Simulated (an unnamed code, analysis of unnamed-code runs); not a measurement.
# Li2O (Fm-3m): the host for defect calculations, part 2 of 2

Aim: the runs on the perfect crystal Li2O (Fm-3m) that a defect calculation needs first.

unnamed code; plane-wave PAW DFT, PBE; single point of the host's primitive cell on a dense mesh (the session's first sound run).

So far: The starting structure; Primitive cell on a dense mesh; Self-consistent run; Defect free supercell relaxed from its symmetric sites.

**5. Defect free supercell relaxed from displaced atoms**

This step: plane-wave PAW DFT, PBE; relaxation of the defect-free supercell from random displacements, a test of the host's stability (unnamed code).

Input file pristine.rattled/input.yaml:

```yaml
crystal:
  lattice:
    - [0.0, 9.2514686808, 9.2514686808]
    - [9.2514686808, 0.0, 9.2514686808]
    - [9.2514686808, 9.2514686808, 0.0]
  atoms:
    - { symbol: Li, position: [0.1875, 0.1875, 0.1875] }
    - { symbol: Li, position: [0.0625, 0.0625, 0.0625] }
    - { symbol: O, position: [0.0, 0.0, 0.0] }
    - { symbol: Li, position: [0.1875, 0.1875, 0.4375] }
    - { symbol: Li, position: [0.0625, 0.0625, 0.3125] }
    - { symbol: O, position: [0.0, 0.0, 0.25] }
    - { symbol: Li, position: [0.1875, 0.1875, 0.6875] }
    - { symbol: Li, position: [0.0625, 0.0625, 0.5625] }
    - { symbol: O, position: [0.0, 0.0, 0.5] }
    - { symbol: Li, position: [0.1875, 0.1875, 0.9375] }
    - { symbol: Li, position: [0.0625, 0.0625, 0.8125] }
    - { symbol: O, position: [0.0, 0.0, 0.75] }
    - { symbol: Li, position: [0.1875, 0.4375, 0.1875] }
    - { symbol: Li, position: [0.0625, 0.3125, 0.0625] }
    - { symbol: O, position: [0.0, 0.25, 0.0] }
    - { symbol: Li, position: [0.1875, 0.4375, 0.4375] }
    - { symbol: Li, position: [0.0625, 0.3125, 0.3125] }
    - { symbol: O, position: [0.0, 0.25, 0.25] }
    - { symbol: Li, position: [0.1875, 0.4375, 0.6875] }
    - { symbol: Li, position: [0.0625, 0.3125, 0.5625] }
    - { symbol: O, position: [0.0, 0.25, 0.5] }
    - { symbol: Li, position: [0.1875, 0.4375, 0.9375] }
    - { symbol: Li, position: [0.0625, 0.3125, 0.8125] }
    - { symbol: O, position: [0.0, 0.25, 0.75] }
    - { symbol: Li, position: [0.1875, 0.6875, 0.1875] }
    - { symbol: Li, position: [0.0625, 0.5625, 0.0625] }
    - { symbol: O, position: [0.0, 0.5, 0.0] }
    - { symbol: Li, position: [0.1875, 0.6875, 0.4375] }
    - { symbol: Li, position: [0.0625, 0.5625, 0.3125] }
    - { symbol: O, position: [0.0, 0.5, 0.25] }
[... 156 atom lines left out ...]
    - { symbol: Li, position: [0.9375, 0.9375, 0.6875] }
    - { symbol: Li, position: [0.8125, 0.8125, 0.5625] }
    - { symbol: O, position: [0.75, 0.75, 0.5] }
    - { symbol: Li, position: [0.9375, 0.9375, 0.9375] }
    - { symbol: Li, position: [0.8125, 0.8125, 0.8125] }
    - { symbol: O, position: [0.75, 0.75, 0.75] }
basis:
  ecutwfc: 420
  xc_grid: 2
hamiltonian:
  xc: pbe
kpoints:
  mp_grid: { grid: [1, 1, 1] }
scf:
  occupations: { method: fermi_dirac, width: 0.01 }
  max_iter: 80
output:
  forces: true
relax:
  f_tol: 0.01
  max_steps: 120
  random_displacement: { amplitude: 0.08, seed: 57 }
checkpoint:
  write: "../pristine.rattled.run"
  compress: false
  write_wavefunctions: false
  write_every: 100000
```

Command:

```bash
$ dft run input.yaml --threads 4 --pin off --max-ram 18841MiB --backend cpu --events-out ev --progress --plain --runs-dir out
```

Numbers of over 12 decimals in the logs are rounded to 6 here.

Output:

```text
[...]
Crystal: 192 atoms, lattice volume = 1583.660 Å³
Basis set: ecut = 420 eV, 30923 PW (Γ), exchange–correlation on 180×180×180 points (8 copies of the dense FFT grid, shifted against one another)
Bands: 576, of which v1, the nominal top of the filled ones, is band 384 counted from 1 (383 counted from 0)
Symmetry: 1 space group operations
k-points: 1
[...]
SCF iter   1: F=—  HF=-62706.885197 eV  |F-HF|=—  |Δ(HF+E_count)|=         —  Δρ=6.65e-4  dr2=4.27e-3  ethr=1.77e-3  ⟨swp⟩=6.0  Hψ=2512  notcnv=0  defer=106
[...]
SCF iter   6: F=-62706.866454 eV  HF=-62706.866454 eV  |F-HF|=6.04e-8  |Δ(HF+E_count)|=   3.82e-8  Δρ=2.29e-6  dr2=1.14e-7  ethr=1.38e-10  ⟨swp⟩=1.0  Hψ=1214  notcnv=0
SCF 1 converged in 6 iterations: F = -62706.866454 eV  dr2 = 1.14e-7
[...]
relax step   1: F+E_penalty+E_count = -62706.86645410 eV  Δ(F+E_penalty+E_count) = +0.000e0 eV  max|allowed force component| = 9.716e-1 eV/Å  Δτ_max = 0.0000 Å  (6 SCF iters, dr2 threshold 2.50e-6 eV, accepted)
[... the SCF cycles and remarks between the steps are left out from here to the last step ...]
relax step   2: F+E_penalty+E_count = -62709.48444666 eV  Δ(F+E_penalty+E_count) = -2.618e0 eV  max|allowed force component| = 5.512e-1 eV/Å  Δτ_max = 0.0700 Å  (6 SCF iters, dr2 threshold 5.90e-5 eV, accepted)
relax step   3: F+E_penalty+E_count = -62711.04053642 eV  Δ(F+E_penalty+E_count) = -1.556e0 eV  max|allowed force component| = 9.133e-3 eV/Å  Δτ_max = 0.0929 Å  (6 SCF iters, dr2 threshold 1.90e-5 eV, accepted)
iter 1 solved again at ethr=4.76e-10 eV; its pass at ethr=3.10e-3 eV (dr2=3.66e-6 eV) is discarded
[...]
SCF iter   6: F=-62711.040538 eV  HF=-62711.040538 eV  |F-HF|=7.28e-12  |Δ(HF+E_count)|=  1.60e-10  Δρ=4.93e-8  dr2=5.43e-11  ethr=1.00e-12  ⟨swp⟩=1.0  Hψ=968  notcnv=0
SCF 4 converged in 6 iterations: F = -62711.040538 eV  dr2 = 5.43e-11
relax step   4: F+E_penalty+E_count = -62711.04053825 eV  Δ(F+E_penalty+E_count) = -1.829e-6 eV  max|allowed force component| = 9.112e-3 eV/Å  Δτ_max = 0.0000 Å  (6 SCF iters, accepted)
SCF converged after 6 iterations
Free energy (F): -62711.040538 eV
[...]
Internal energy: -62711.040538 eV  (E = F + TS)
E sigma→0 (E₀):  -62711.040538 eV
Fermi energy:    5.397818 eV
[...]
--- Forces (eV/Å), atoms counted from 1 ---
  atom   1  Li    -0.00143694     0.00788006    -0.00139080
  atom   2  Li     0.00004421    -0.00660022    -0.00139588
  atom   3  O     -0.00065299     0.00048836    -0.00079340
  atom   4  Li     0.00020836    -0.00580873     0.00390693
  atom   5  Li    -0.00176875     0.00240051    -0.00278629
  atom   6  O     -0.00093315    -0.00159490    -0.00503679
  atom   7  Li    -0.00347454     0.00039747    -0.00327540
  atom   8  Li     0.00089341     0.00356671    -0.00190772
  atom   9  O     -0.00301879     0.00005712    -0.00309605
  atom  10  Li    -0.00139262     0.00359780    -0.00380448
  atom  11  Li    -0.00422215     0.00135466     0.00466258
  atom  12  O     -0.00073628     0.00121387     0.00241476
  atom  13  Li     0.00049746     0.00027215    -0.00445397
  atom  14  Li    -0.00247933     0.00362752     0.00140337
  atom  15  O      0.00293334     0.00175186    -0.00023812
  atom  16  Li     0.00339359     0.00044057     0.00121420
  atom  17  Li    -0.00463913    -0.00370142    -0.00250260
  atom  18  O     -0.00234193    -0.00024042    -0.00164993
  atom  19  Li     0.00622269    -0.00563014    -0.00274910
  atom  20  Li     0.00256919     0.00548981    -0.00193461
  atom  21  O      0.00000732    -0.00339290    -0.00282184
  atom  22  Li     0.00167619    -0.00221779    -0.00562144
  atom  23  Li    -0.00192626    -0.00252988    -0.00377853
  atom  24  O     -0.00361267    -0.00085291     0.00316879
  atom  25  Li     0.00405953     0.00029475     0.00367301
  atom  26  Li    -0.00586123     0.00457608    -0.00066455
  atom  27  O     -0.00443746     0.00518849     0.00486835
  atom  28  Li    -0.00055564     0.00734665     0.00565245
  atom  29  Li     0.00230072    -0.00119707     0.00462265
  atom  30  O     -0.00468860    -0.00350397     0.00035957
  atom  31  Li     0.00316887    -0.00033256     0.00315366
  atom  32  Li     0.00205659    -0.00509213     0.00350951
  atom  33  O     -0.00149074    -0.00275896     0.00418009
  atom  34  Li     0.00124278     0.00175802     0.00330221
  atom  35  Li     0.00253639     0.00428114     0.00341901
  atom  36  O      0.00389338     0.00121827     0.00063490
  atom  37  Li     0.00014505    -0.00790504    -0.00483386
  atom  38  Li    -0.00426946    -0.00356088    -0.00104920
  atom  39  O     -0.00187606    -0.00411304     0.00202040
  atom  40  Li     0.00158263     0.00110862    -0.00589448
[...]
atom 181  Li     0.00418524     0.00858472     0.00234690
  atom 182  Li    -0.00272579     0.00279336     0.00068123
  atom 183  O      0.00036461    -0.00183223    -0.00167070
  atom 184  Li     0.00054576    -0.00481172     0.00298979
  atom 185  Li    -0.00417684     0.00223095    -0.00136603
  atom 186  O     -0.00127530    -0.00222182    -0.00156011
  atom 187  Li     0.00259713     0.00256432     0.00358304
  atom 188  Li     0.00390942     0.00188454    -0.00199253
  atom 189  O     -0.00295283     0.00011498     0.00224330
  atom 190  Li    -0.00489608    -0.00216593     0.00607551
  atom 191  Li    -0.00258894     0.00394314     0.00006597
  atom 192  O     -0.00423945    -0.00138137    -0.00325555
  max |Σ_I F_I| component: 1.44e-4 eV/Å
--- Relaxed structure (4 steps of the walk, 4 accepted, 0 SCFs on fresh bases) ---
  F+E_penalty+E_count = -62711.04053825 eV   max|allowed force component| = 9.112e-3 eV/Å
  atoms:
    - { symbol: Li, position: [0.187377, 0.188094, 0.186979] }
    - { symbol: Li, position: [0.062830, 0.062640, 0.062220] }
    - { symbol: O, position: [3.262712310404882e-5, 0.000410, -0.000442] }
    - { symbol: Li, position: [0.187609, 0.187581, 0.437178] }
    - { symbol: Li, position: [0.062547, 0.062966, 0.311982] }
    - { symbol: O, position: [0.000185, 0.000467, 0.249457] }
    - { symbol: Li, position: [0.187400, 0.187952, 0.687108] }
    - { symbol: Li, position: [0.062489, 0.062822, 0.562046] }
    - { symbol: O, position: [9.507356546029734e-5, 0.000426, 0.499474] }
    - { symbol: Li, position: [0.187570, 0.187926, 0.937036] }
    - { symbol: Li, position: [0.062162, 0.063006, 0.812206] }
    - { symbol: O, position: [-5.6711660815299215e-5, 0.000351, 0.749605] }
    - { symbol: Li, position: [0.187566, 0.437958, 0.186874] }
    - { symbol: Li, position: [0.062495, 0.313081, 0.061924] }
    - { symbol: O, position: [0.000114, 0.250412, -0.000480] }
    - { symbol: Li, position: [0.187622, 0.437776, 0.437003] }
    - { symbol: Li, position: [0.062591, 0.312965, 0.312214] }
    - { symbol: O, position: [4.211556313574172e-5, 0.250483, 0.249505] }
    - { symbol: Li, position: [0.187959, 0.437684, 0.686921] }
    - { symbol: Li, position: [0.062488, 0.312901, 0.561907] }
    - { symbol: O, position: [1.6270852765926103e-5, 0.250384, 0.499550] }
    - { symbol: Li, position: [0.187535, 0.438096, 0.936947] }
    - { symbol: Li, position: [0.062667, 0.312980, 0.812046] }
    - { symbol: O, position: [-1.1245756410094288e-5, 0.250332, 0.749674] }
    - { symbol: Li, position: [0.187524, 0.687562, 0.187182] }
    - { symbol: Li, position: [0.062216, 0.563105, 0.062147] }
    - { symbol: O, position: [-0.000111, 0.500446, -0.000416] }
    - { symbol: Li, position: [0.187183, 0.687786, 0.437043] }
    - { symbol: Li, position: [0.062437, 0.562662, 0.312238] }
    - { symbol: O, position: [-5.2280501863122275e-5, 0.500455, 0.249653] }
    - { symbol: Li, position: [0.187577, 0.687657, 0.687147] }
    - { symbol: Li, position: [0.062556, 0.562550, 0.562285] }
    - { symbol: O, position: [7.969473717450715e-6, 0.500280, 0.499674] }
    - { symbol: Li, position: [0.187346, 0.687944, 0.936966] }
    - { symbol: Li, position: [0.062491, 0.562759, 0.811948] }
    - { symbol: O, position: [0.000146, 0.500301, 0.749534] }
    - { symbol: Li, position: [0.187922, 0.937813, 0.187136] }
    - { symbol: Li, position: [0.062694, 0.812897, 0.062107] }
    - { symbol: O, position: [-4.147199800758061e-5, 0.750362, -0.000347] }
    - { symbol: Li, position: [0.187756, 0.938037, 0.436793] }
    - { symbol: Li, position: [0.062609, 0.813200, 0.311604] }
    - { symbol: O, position: [1.9952977357517998e-5, 0.750451, 0.249565] }
    - { symbol: Li, position: [0.187480, 0.937937, 0.687266] }
    - { symbol: Li, position: [0.062891, 0.812896, 0.561914] }
    - { symbol: O, position: [0.000140, 0.750373, 0.499449] }
    - { symbol: Li, position: [0.187584, 0.938053, 0.936736] }
    - { symbol: Li, position: [0.062477, 0.813015, 0.811821] }
    - { symbol: O, position: [3.141961895697376e-5, 0.750353, 0.749525] }
    - { symbol: Li, position: [0.437629, 0.188098, 0.186717] }
    - { symbol: Li, position: [0.312671, 0.062897, 0.062076] }
    - { symbol: O, position: [0.250093, 0.000325, -0.000400] }
    - { symbol: Li, position: [0.437640, 0.187722, 0.436907] }
    - { symbol: Li, position: [0.312827, 0.062891, 0.311740] }
    - { symbol: O, position: [0.250142, 0.000293, 0.249565] }
    - { symbol: Li, position: [0.437665, 0.188101, 0.686930] }
    - { symbol: Li, position: [0.312517, 0.062891, 0.562139] }
    - { symbol: O, position: [0.250041, 0.000357, 0.499545] }
    - { symbol: Li, position: [0.437767, 0.187833, 0.936911] }
    - { symbol: Li, position: [0.312657, 0.063035, 0.811895] }
    - { symbol: O, position: [0.250084, 0.000342, 0.749585] }
[...]
- { symbol: O, position: [0.250021, 0.250481, -0.000524] }
[...]
- { symbol: O, position: [0.250021, 0.250431, 0.249438] }
[...]
- { symbol: O, position: [0.250002, 0.250291, 0.499555] }
[...]
- { symbol: O, position: [0.250139, 0.250404, 0.749482] }
[...]
- { symbol: O, position: [0.250023, 0.500414, -0.000541] }
[...]
- { symbol: O, position: [0.249975, 0.500317, 0.249543] }
[...]
- { symbol: O, position: [0.250109, 0.500286, 0.499539] }
[...]
- { symbol: O, position: [0.250130, 0.500306, 0.749531] }
[...]
- { symbol: O, position: [0.249973, 0.750339, -0.000445] }
[...]
- { symbol: O, position: [0.250021, 0.750339, 0.249545] }
[...]
- { symbol: O, position: [0.250063, 0.750328, 0.499506] }
[...]
- { symbol: O, position: [0.250011, 0.750316, 0.749565] }
[...]
- { symbol: O, position: [0.500092, 0.000261, -0.000422] }
[...]
- { symbol: O, position: [0.499983, 0.000340, 0.249597] }
[...]
- { symbol: O, position: [0.500016, 0.000348, 0.499632] }
[...]
- { symbol: O, position: [0.500123, 0.000339, 0.749504] }
[...]
- { symbol: O, position: [0.500070, 0.250308, -0.000585] }
[...]
- { symbol: O, position: [0.500013, 0.250318, 0.249479] }
[...]
- { symbol: O, position: [0.500075, 0.250460, 0.499466] }
[...]
- { symbol: O, position: [0.500098, 0.250341, 0.749525] }
[...]
- { symbol: O, position: [0.750061, 0.250353, -0.000455] }
[...]
- { symbol: O, position: [0.750020, 0.250391, 0.249544] }
[...]
- { symbol: O, position: [0.750061, 0.250378, 0.499440] }
[...]
- { symbol: O, position: [0.750034, 0.250326, 0.749534] }
[...]
- { symbol: O, position: [0.750046, 0.500260, -0.000383] }
[...]
- { symbol: O, position: [0.750000, 0.500411, 0.249507] }
    - { symbol: Li, position: [0.937630, 0.688088, 0.686918] }
    - { symbol: Li, position: [0.812734, 0.562836, 0.562154] }
    - { symbol: O, position: [0.749982, 0.500445, 0.499569] }
    - { symbol: Li, position: [0.937484, 0.687832, 0.936950] }
    - { symbol: Li, position: [0.812828, 0.562812, 0.811982] }
    - { symbol: O, position: [0.750103, 0.500275, 0.749684] }
    - { symbol: Li, position: [0.937358, 0.938045, 0.186802] }
    - { symbol: Li, position: [0.812474, 0.812709, 0.062180] }
    - { symbol: O, position: [0.750002, 0.750346, -0.000399] }
    - { symbol: Li, position: [0.937747, 0.937668, 0.437088] }
    - { symbol: Li, position: [0.812403, 0.812991, 0.312212] }
    - { symbol: O, position: [0.749998, 0.750452, 0.249634] }
    - { symbol: Li, position: [0.937390, 0.937844, 0.686990] }
    - { symbol: Li, position: [0.812584, 0.812833, 0.561994] }
    - { symbol: O, position: [0.750026, 0.750387, 0.499668] }
    - { symbol: Li, position: [0.937481, 0.937622, 0.937338] }
    - { symbol: Li, position: [0.812344, 0.812895, 0.812082] }
    - { symbol: O, position: [0.750092, 0.750354, 0.749584] }
```

Run time: 82 s. Hardware: 4 threads of Arm Neoverse V2, shared host; peak memory 2.5 GiB.

Step by step:

| step | energy less that of the first step (eV) | largest force component (eV/Å) |
| --- | --- | --- |
| 1 | 0.0000 | 0.9716 |
| 2 | -2.6180 | 0.5512 |
| 3 | -4.1741 | 0.0091 |
| 4 | -4.1741 | 0.0091 |

The relaxation ends 22 meV an atom lower than the displaced start, with a largest force component of 0.0091 eV/Å.

**6. Outcome**

* supercell relaxed in its symmetry less the displaced and relaxed one: -0.001 eV
* energy an atom at the zone centre alone less that on the dense mesh: 0.001 eV

In words: Step 5: The energy fell by 4.174 eV from the randomly displaced start; against the sites as typed, Li89 ends farthest off, by 0.01 Å, once the mean shift is taken out. The displaced cell ends within 0.01 eV of the symmetric one relaxed in its symmetry, so no lower structure shows in this supercell. All at zero temperature.

[Logs are printed without paths, hosts, clocks, repeated set-up lines and the standing remarks that a program may print on its own settings, such as how far it seeks lower states.]

[Hosts, paths, dates, database ids (printed as entryN), source tags and the programs' standing remarks are cut or masked in the printed files.]

[Runs of the host that timed out are not shown.]

[For some hosts the program warned that the k-mesh of the response run may be too coarse for force constants and the static dielectric constant; such warnings are not always shown.]
